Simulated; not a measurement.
# Al on Ru(0001), two layers, both faces: core shifts and d bands

Wanted: the photoemission signature of Al on Ru(0001), two layers, both faces.

Program: an electronic-structure code. Level of theory: DFT, PBE, plane-wave PAW, default files, scalar-relativistic. Results are calculated unless marked as measured.

## Step 1: Starting point

The cell holds 5 atoms: 5 Ru. Cell: a = 2.720 Å, b = 2.720 Å, c = 22.560 Å, α = 90.0°, β = 90.0°, γ = 60.0°. It derives from Ru. Vacuum lies along c.

## Step 2: The clean face

The clean face is the reference for what the added atoms change.

Contents of input.yaml:

```yaml
crystal:
  lattice:
    - [2.72, 0.0, 0.0]
    - [1.36, 2.3555890983, 0.0]
    - [0.0, 0.0, 22.56]
  atoms:
    - { symbol: Ru, position: [0.0, 0.0, 0.689716312] }
    - { symbol: Ru, position: [0.666666667, 0.666666667, 0.594858156] }
    - { symbol: Ru, position: [0.0, 0.0, 0.5] }
    - { symbol: Ru, position: [0.666666667, 0.666666667, 0.405141844] }
    - { symbol: Ru, position: [0.0, 0.0, 0.310283688] }
kpoints:
  mp_grid: { grid: [18, 18, 1] }
scf:
  occupations: { method: fermi_dirac, width: 0.05 }
  n_extra_bands: 12
hamiltonian:
  xc: pbe
  pseudopotentials: { kind: paw }
output:
  forces: true
  write_potential: true
  volumetric_format: []
  efg: { contact_densities: true }
  dos:
    projected: true
    de: 0.05
    e_range: [-30, 12]
    method: { smearing: { sigma: 0.1, scheme: gaussian } }
relax:
  f_tol: 0.03
  max_steps: 50
  constraints: [{ sites: [2] }]
```

On the command line:

```bash
> dft run input.yaml --threads 4 --pin off --max-ram 12288MiB --backend cpu --events-out ev --progress --plain --runs-dir out
```

Numbers of over 12 decimals in the logs are rounded to 6 here.

The log of the run:

```text
scf.n_extra_bands = 12 over 40 filled bands (N_el = 80.0): the run solves 52 bands
Ru: output.efg is read without spin–orbit coupling, which moves field gradients at and beside such atoms by some per cent and up to a factor of two; PAW files take it under magnetization.noncollinear and magnetization.spin_orbit
Engine: dft, aarch64-unknown-linux-gnu
Pseudopotentials: kind: paw
Pseudopotential: Ru, paw, valence charge 16, recommended cutoff 420 eV (normal), Ru.paw
Functional definition: PBE
  parameter kappa = 0.804
  parameter beta = 0.066725
  exchange = pbe_x(kappa = kappa, mu = beta*pi^2/3)
  correlation = pbe_c(beta = beta)
Crystal: 5 atoms, lattice volume = 144.546 Å³
Basis set: ecut = 420 eV, 2841 PW (Γ), exchange–correlation on 40×40×320 points (8 copies of the dense FFT grid, shifted against one another)
Bands: 52, of which v1, the nominal top of the filled ones, is band 40 counted from 1 (39 counted from 0)
Symmetry: 12 space group operations
Space group: P-6m2 (ITA 187), of the structure as read, at distance tolerance 5.2e-5 Å
k-points: 37 of 324 (time reversal used)
Non-local potential: Ru, projectors of the file, l = 0: 3, l = 1: 2, l = 2: 2, l = 3: 1
PAW form: soft (Blöchl's): semilocal exchange-correlation on the pseudo side does not see the compensation charge
PAW one-centre angular grid: Ru, 590 points (default); XC on 64 Gauss nodes
Initial density: superposition of atomic densities (neutral atoms: chi_scale 0, normalization atom), corrected by the library's trained network
Initial wavefunctions: pseudopotential atomic-orbital guess
Functional: x = pbe(κ = 0.804, μ = 0.219515), c = pbe(β = 0.066725)
SCF iter   1: F=—  HF=-29391.308587 eV  |F-HF|=—  |Δ(HF+E_count)|=         —  Δρ=1.02e-2  dr2=9.85e-1  ethr=1.77e-3  ⟨swp⟩=8.3  Hψ=8592  notcnv=0  defer=21
preconditioner: auto → LDOS  [metal: Δε(μ)=0.006 eV  Ē_g=6.000 eV  σ=0.050 eV  W_gap=0.03  n_scr=16 (ndim 8)  ℏωp=19.5 eV  f_vac=0.469  D(μ)=5.69/eV (n_scr^D=24)  β→1.0]
SCF iter   2: F=—  HF=-29391.298201 eV  |F-HF|=—  |Δ(HF+E_count)|=   1.04e-2  Δρ=4.03e-3  dr2=5.59e-2  ethr=1.23e-3  ⟨swp⟩=1.8  Hψ=2264  notcnv=0  defer=63
SCF iter   3: F=—  HF=-29391.295179 eV  |F-HF|=—  |Δ(HF+E_count)|=   3.02e-3  Δρ=8.95e-4  dr2=2.34e-3  ethr=6.98e-5  ⟨swp⟩=2.1  Hψ=2581  notcnv=0  defer=66
SCF iter   4: F=—  HF=-29391.295057 eV  |F-HF|=—  |Δ(HF+E_count)|=   1.22e-4  Δρ=1.93e-4  dr2=2.14e-4  ethr=2.92e-6  ⟨swp⟩=2.2  Hψ=2822  notcnv=0  defer=66
iter 5 did not close the SCF: its close was put off for the readings that it lacked (scf_convergence_deferred on its scf_iter line)
SCF iter   5: F=-29391.295031 eV  HF=-29391.295037 eV  |F-HF|=5.53e-6  |Δ(HF+E_count)|=   2.04e-5  Δρ=7.34e-5  dr2=1.46e-5  ethr=2.67e-7  ⟨swp⟩=2.6  Hψ=2969  notcnv=0  defer=66
SCF iter   6: F=-29391.295035 eV  HF=-29391.295037 eV  |F-HF|=2.12e-6  |Δ(HF+E_count)|=   2.59e-7  Δρ=3.01e-5  dr2=3.62e-6  ethr=1.82e-8  ⟨swp⟩=15.9  Hψ=18200  notcnv=0
SCF 1 converged in 6 iterations: F = -29391.295035 eV  dr2 = 3.62e-6
  greatest PAW one-centre occupation: 0.998 electrons in one spin orbital (limit 2), on the Ru atom at site 4 (counted from 0), in its partial waves of l = 0
relax step   1: F+E_penalty+E_count = -29391.29503460 eV  Δ(F+E_penalty+E_count) = +0.000e0 eV  max|allowed force component| = 7.321e-1 eV/Å  Δτ_max = 0.0000 Å  (6 SCF iters, dr2 threshold 2.25e-5 eV, accepted)
Initial density: handed on by an earlier stage of this run
Initial wavefunctions: those handed on with the density
iter 1 solved again at ethr=3.93e-4 eV; its pass at ethr=3.10e-3 eV (dr2=3.14e-1 eV) is discarded
SCF iter   1: F=—  HF=-29391.347592 eV  |F-HF|=—  |Δ(HF+E_count)|=         —  Δρ=7.39e-3  dr2=3.02e-1  ethr=3.93e-4  ⟨swp⟩=1.8  Hψ=6207  notcnv=0  defer=61
preconditioner: auto → LDOS  [metal: Δε(μ)=0.021 eV  Ē_g=6.153 eV  σ=0.050 eV  W_gap=0.10  n_scr=16 (ndim 8)  ℏωp=19.5 eV  f_vac=0.473  D(μ)=5.94/eV (n_scr^D=48)  β→1.0]
SCF iter   2: F=—  HF=-29391.339614 eV  |F-HF|=—  |Δ(HF+E_count)|=   7.98e-3  Δρ=2.74e-3  dr2=2.40e-2  ethr=3.78e-4  ⟨swp⟩=2.4  Hψ=2766  notcnv=0  defer=61
SCF iter   3: F=—  HF=-29391.340020 eV  |F-HF|=—  |Δ(HF+E_count)|=   4.06e-4  Δρ=2.57e-3  dr2=1.98e-2  ethr=3.01e-5  ⟨swp⟩=3.2  Hψ=4316  notcnv=0  defer=61
SCF iter   4: F=—  HF=-29391.335160 eV  |F-HF|=—  |Δ(HF+E_count)|=   4.86e-3  Δρ=3.10e-4  dr2=1.61e-4  ethr=2.47e-5  ⟨swp⟩=2.2  Hψ=3084  notcnv=0  defer=61
SCF iter   5: F=—  HF=-29391.335175 eV  |F-HF|=—  |Δ(HF+E_count)|=   1.52e-5  Δρ=1.13e-4  dr2=3.40e-5  ethr=2.01e-7  ⟨swp⟩=2.8  Hψ=3800  notcnv=0  defer=61
SCF iter   6: F=-29391.335193 eV  HF=-29391.335191 eV  |F-HF|=1.91e-6  |Δ(HF+E_count)|=   1.58e-5  Δρ=4.47e-5  dr2=2.70e-6  ethr=4.19e-8  ⟨swp⟩=18.3  Hψ=17862  notcnv=0
SCF 2 converged in 6 iterations: F = -29391.335193 eV  dr2 = 2.70e-6
relax step   2: F+E_penalty+E_count = -29391.33519305 eV  Δ(F+E_penalty+E_count) = -4.016e-2 eV  max|allowed force component| = 3.582e-1 eV/Å  Δτ_max = 0.0852 Å  (6 SCF iters, dr2 threshold 3.35e-5 eV, accepted)
SCF iter   1: F=—  HF=-29391.350476 eV  |F-HF|=—  |Δ(HF+E_count)|=         —  Δρ=4.14e-3  dr2=1.18e-1  ethr=8.09e-4  ⟨swp⟩=3.9  Hψ=3342  notcnv=0  defer=63
preconditioner: auto → LDOS  [metal: Δε(μ)=0.029 eV  Ē_g=6.079 eV  σ=0.050 eV  W_gap=0.14  n_scr=16 (ndim 8)  ℏωp=19.5 eV  f_vac=0.469  D(μ)=5.75/eV (n_scr^D=36)  β→1.0]
SCF iter   2: F=—  HF=-29391.348048 eV  |F-HF|=—  |Δ(HF+E_count)|=   2.43e-3  Δρ=1.63e-3  dr2=4.57e-3  ethr=1.47e-4  ⟨swp⟩=2.2  Hψ=2547  notcnv=0  defer=63
SCF iter   3: F=—  HF=-29391.347119 eV  |F-HF|=—  |Δ(HF+E_count)|=   9.29e-4  Δρ=1.23e-3  dr2=2.74e-3  ethr=5.71e-6  ⟨swp⟩=3.0  Hψ=4277  notcnv=0  defer=63
SCF iter   4: F=—  HF=-29391.346429 eV  |F-HF|=—  |Δ(HF+E_count)|=   6.90e-4  Δρ=3.74e-4  dr2=1.95e-4  ethr=3.42e-6  ⟨swp⟩=2.0  Hψ=2644  notcnv=0  defer=63
SCF iter   5: F=—  HF=-29391.346387 eV  |F-HF|=—  |Δ(HF+E_count)|=   4.19e-5  Δρ=7.61e-5  dr2=1.57e-5  ethr=2.43e-7  ⟨swp⟩=2.6  Hψ=3636  notcnv=0  defer=63
SCF iter   6: F=-29391.346387 eV  HF=-29391.346386 eV  |F-HF|=2.63e-7  |Δ(HF+E_count)|=   1.13e-6  Δρ=2.14e-5  dr2=6.16e-7  ethr=1.00e-8  ⟨swp⟩=17.6  Hψ=17684  notcnv=0
SCF 3 converged in 6 iterations: F = -29391.346387 eV  dr2 = 6.16e-7
relax step   3: F+E_penalty+E_count = -29391.34638657 eV  Δ(F+E_penalty+E_count) = -1.119e-2 eV  max|allowed force component| = 4.082e-2 eV/Å  Δτ_max = 0.0398 Å  (6 SCF iters, dr2 threshold 8.02e-6 eV, accepted)
SCF iter   1: F=—  HF=-29391.346742 eV  |F-HF|=—  |Δ(HF+E_count)|=         —  Δρ=8.60e-4  dr2=4.71e-3  ethr=6.06e-5  ⟨swp⟩=2.6  Hψ=3012  notcnv=0  defer=62
preconditioner: auto → LDOS  [metal: Δε(μ)=0.011 eV  Ē_g=6.085 eV  σ=0.050 eV  W_gap=0.05  n_scr=16 (ndim 8)  ℏωp=19.5 eV  f_vac=0.469  D(μ)=5.89/eV (n_scr^D=36)  β→1.0]
SCF iter   2: F=—  HF=-29391.346646 eV  |F-HF|=—  |Δ(HF+E_count)|=   9.66e-5  Δρ=3.61e-4  dr2=2.25e-4  ethr=5.89e-6  ⟨swp⟩=1.5  Hψ=2260  notcnv=0  defer=62
SCF iter   3: F=—  HF=-29391.346595 eV  |F-HF|=—  |Δ(HF+E_count)|=   5.11e-5  Δρ=2.13e-4  dr2=7.05e-5  ethr=2.81e-7  ⟨swp⟩=3.0  Hψ=3811  notcnv=0  defer=62
SCF iter   4: F=—  HF=-29391.346603 eV  |F-HF|=—  |Δ(HF+E_count)|=   8.66e-6  Δρ=3.97e-5  dr2=2.40e-6  ethr=8.81e-8  ⟨swp⟩=2.0  Hψ=2616  notcnv=0  defer=62
SCF iter   5: F=—  HF=-29391.346603 eV  |F-HF|=—  |Δ(HF+E_count)|=   1.49e-8  Δρ=8.50e-6  dr2=1.52e-7  ethr=3.00e-9  ⟨swp⟩=2.6  Hψ=3568  notcnv=0  defer=62
SCF iter   6: F=-29391.346604 eV  HF=-29391.346603 eV  |F-HF|=2.12e-8  |Δ(HF+E_count)|=   5.46e-8  Δρ=2.48e-6  dr2=7.68e-9  ethr=1.25e-10  ⟨swp⟩=14.3  Hψ=15125  notcnv=0
SCF 4 converged in 6 iterations: F = -29391.346604 eV  dr2 = 7.68e-9
relax step   4: F+E_penalty+E_count = -29391.34660351 eV  Δ(F+E_penalty+E_count) = -2.169e-4 eV  max|allowed force component| = 1.465e-2 eV/Å  Δτ_max = 0.0062 Å  (6 SCF iters, accepted)
NSCF: frozen V_eff on 37 k-points
the band table was solved once a step of the walk had ended and its energy, with any forces and stress, was formed, with the checks that follow a solve (9254 applications of the Hamiltonian). They found nothing against the state; the energy, forces and stress were not computed again (output.eigenvalues in the input reference)
WARN: The output density's exchange-correlation potential varies sharply where the density is thin. Do not read a vacuum level from v_tot or v_xc, or from such a field of the output density. On a cell that repeats whose density bears no net charge and no dipole along the vacuum's axis use v_es (v_loc + v_h of the components); under efield.dipole_correction with no amplitude use v_es + v_field, which holds any externa [...]
SCF converged after 6 iterations
Free energy (F): -29391.346604 eV
Harris-Foulkes:  -29391.346603 eV  (|F-HF|=2.12e-8)
Internal energy: -29391.297778 eV  (E = F + TS)
E sigma→0 (E₀):  -29391.322191 eV
Entropy (-TS):   -0.048826 eV (-9.765 meV/atom)
Fermi energy:    8.506227 eV
--- Per-component energies (eV) ---
  E_band       = -1457.433787
  E_kinetic    = 2566.778238
  E_local      = -103683.771646  (includes V_loc(G=0)·N_el)
  E_nonlocal   = 1717.077623
  E_hartree    = 50121.707910
  E_xc         = -949.480577
  E_vxc        = -1191.596610  (∫ρ·V_xc dr)
  E_paw        = -17304.225132  (= ΣΔE_a)
  E_vpaw       = -1109.330746  (= ΣTr[D̂ρ^β])
  E_aug_tail   = -0.000923  (compensation charges beyond the density's cutoff)
  E_ewald      = 38140.616731
  E_smearing   = -0.048826  (= −TS)
  E_closure    = 0.000000  (closes the sum)
  Σ components = -29391.346604   (vs F -29391.346604, Δ=0.00e0)
--- Forces (eV/Å), atoms counted from 1 ---
  atom   1  Ru    -0.00000000    -0.00000000    -0.00290258
  atom   2  Ru     0.00000000    -0.00000000     0.01464876
  atom   3  Ru    -0.00000000     0.00000000     0.00000000
  atom   4  Ru    -0.00000000    -0.00000000    -0.01464876
  atom   5  Ru    -0.00000000    -0.00000000     0.00290258
  max |Σ_I F_I| component: 6.01e-17 eV/Å
--- PAW observables at the nuclei: V_zz in 10²¹ V/m², potentials from the cell's mean, atoms counted from 1 ---
  atom   1  Ru V_zz =   +12.208858   η = 0.0000   by run symmetry: allowed
            electrostatic potential = -6789.456319 V   contact ρ = 719495.198449 e/Å³
  atom   2  Ru V_zz =    -1.107043   η = 0.0000   by run symmetry: allowed
            electrostatic potential = -6789.088226 V   contact ρ = 719498.265314 e/Å³
  atom   3  Ru V_zz =    -0.881991   η = 0.0000   by run symmetry: allowed
            electrostatic potential = -6789.258872 V   contact ρ = 719495.951379 e/Å³
  atom   4  Ru V_zz =    -1.107043   η = 0.0000   by run symmetry: allowed
            electrostatic potential = -6789.088226 V   contact ρ = 719498.265314 e/Å³
  atom   5  Ru V_zz =   +12.208858   η = 0.0000   by run symmetry: allowed
            electrostatic potential = -6789.456319 V   contact ρ = 719495.198449 e/Å³
--- Band table (eV; the first three rows and the last of 37) ---
  k-point 0: bands = [... 36 lower, 6.5702, 6.5702, 7.2235, 7.5017, 7.5017, 8.2277, 8.2277, 8.9199, ... 8 higher]
  k-point 1: bands = [... 36 lower, 6.5480, 6.6509, 7.1824, 7.4635, 7.4709, 8.1532, 8.2020, 8.6030, ... 8 higher]
  k-point 2: bands = [... 36 lower, 6.6230, 6.8864, 6.9986, 7.3243, 7.4364, 7.7691, 8.1517, 8.2021, ... 8 higher]
  k-point 36: bands = [... 36 lower, 7.3123, 7.4344, 8.3772, 9.1324, 9.1593, 9.4052, 9.5107, 9.5935, ... 8 higher]
--- Relaxed structure (4 steps of the walk, 4 accepted, 0 SCFs on fresh bases) ---
  F+E_penalty+E_count = -29391.34660351 eV   max|allowed force component| = 1.465e-2 eV/Å
  atoms:
    - { symbol: Ru, position: [0, 0, 0.687462] }
    - { symbol: Ru, position: [0.666667, 0.666667, 0.595901] }
    - { symbol: Ru, position: [0.0, 0.0, 0.5] }
    - { symbol: Ru, position: [0.666667, 0.666667, 0.404099] }
    - { symbol: Ru, position: [0, 0, 0.312538] }
```

Elapsed: 27 s, on 4 threads of Arm Neoverse V1, shared host; peak memory 0.63 GiB.

Relaxation path:

```tsv
step	energy less that of the first step (eV)	largest force component (eV/Å)
1	0.0000	0.7321
2	-0.0402	0.3582
3	-0.0514	0.0408
4	-0.0516	0.0146
```

Forces are held to the 12 operations that the run works with; a distortion that breaks them can't arise in this run.

The atoms that moved most (Å):

```tsv
atom	dx	dy	dz	length
Ru1	0.000	0.000	-0.051	0.051
Ru5	0.000	0.000	0.051	0.051
Ru4	0.000	0.000	-0.024	0.024
Ru2	0.000	0.000	0.024	0.024
```

Final coordinates:

```cif
data_structure
_symmetry_space_group_name_H-M 'P 1'
_symmetry_Int_Tables_number 1
_cell_length_a 2.7200
_cell_length_b 2.7200
_cell_length_c 22.5600
_cell_angle_alpha 90.000
_cell_angle_beta 90.000
_cell_angle_gamma 60.000
_cell_volume 144.55
loop_
_atom_site_label
_atom_site_type_symbol
_atom_site_fract_x
_atom_site_fract_y
_atom_site_fract_z
_atom_site_occupancy
Ru1 Ru 0.00000 0.00000 0.68746 1
Ru2 Ru 0.66667 0.66667 0.59590 1
Ru3 Ru 0.00000 0.00000 0.50000 1
Ru4 Ru 0.66667 0.66667 0.40410 1
Ru5 Ru 0.00000 0.00000 0.31254 1
```

Numbers from this step:

```yaml
free_energy: -29391.3466 eV
energy_at_zero_smearing: -29391.3222 eV
smearing_term_ts: 0.04883 eV
fermi_energy: 8.506 eV
symmetry_operations: 12
zero_of_energy: Fermi level
share_of_occupied_states_in_no_projected_shell: 0.0113 of the occupied states in the window
dos_at_the_fermi_level: 5.962 states/eV/cell
work_function_upper_face: 4.946 eV
work_function_lower_face: 4.946 eV
```

The planar mean, electrostatic potential oscillates, so the rows of the table below give means over windows of 2.12 Å about each position, cut where the curve ends. Its maxima inside the range that stand out by 2 % of the span (Å: eV): 8.0: -2.62, 10.2: -1.78, 12.4: -1.78, 14.5: -2.62. Its minima: 7.0: -28.0, 9.2: -28.3, 11.3: -28.3, 13.4: -28.3, 15.5: -28.0.

From the Fermi level. Planar mean, electrostatic potential against z; means over each step:

z (Å), planar mean, electrostatic potential (eV) and a bar from the least value:
```
     1.06        4.9 ##############################
     3.18        4.9 ##############################
     5.30        2.8 ###########################
     7.42      -14.8 
     9.54      -14.6 #
    11.66      -14.5 #
    13.78      -15.0 
    15.90      -13.0 ###
    18.02        4.6 ##############################
    20.14        4.9 ##############################
    22.26        4.9 ##############################
```

The spectra weight each projected shell by its atomic cross section (Dirac–Hartree–Slater) and angular factor, for linear light with the analyser at 0° from the polarisation. Broadening, on top of any smearing of the DOS itself: a Gaussian of 0.45 eV and a Lorentzian of 0.2 eV plus 0.03 times the binding energy (full widths), Fermi edge at 300 K. Each atom is damped by exp[−depth/(λ cos θ)], θ = 60° from the normal, λ from the universal curve. Curves are cut 10 eV under the photon energy, above any shell that the free atom's threshold puts out of reach, or at the lower edge of the window: 9.3 eV at 21.2 eV, 9.3 eV at 60 eV, 9.3 eV at 150 eV, 9.3 eV at 1486.7 eV and 9.3 eV at 5950 eV. Dipole terms alone, which is rough above 3 keV; no background, satellites or final-state effects.

How the area divides among the shells (%):

```tsv
shell	21.2 eV	60 eV	150 eV	1486.7 eV	5950 eV
Ru 5s	0.1	0.5	5.5	2.6	18.0
Ru 4d	99.8	99.5	94.4	97.3	81.6
```

Cross sections used, in Mb an electron:

```tsv
shell	21.2 eV	60 eV	150 eV	1486.7 eV	5950 eV
Ru 5s	0.017	0.023	0.0090	2.4e-4	1.7e-5
Ru 4d	3.8	0.57	0.047	0.0013	1.3e-5
```

At the Fermi level the DOS is 5.96 states/eV a cell, and on the broadened curves Ru 4d holds 92 % of the total there.

(Part 1 of 4 ends here.)

[Logs are printed without paths, hosts, clocks, repeated set-up lines and the standing remarks that a program may print on its own settings, such as how far it seeks lower states.]

[Hosts, paths, dates, database ids (printed as entryN), source tags and the programs' standing remarks are cut or masked in the printed files.]

[Maps of the electrostatic potential energy from the program leave out the sawtooth potential of an applied field or a dipole correction, so their vacuum need not be flat; work functions include it.]
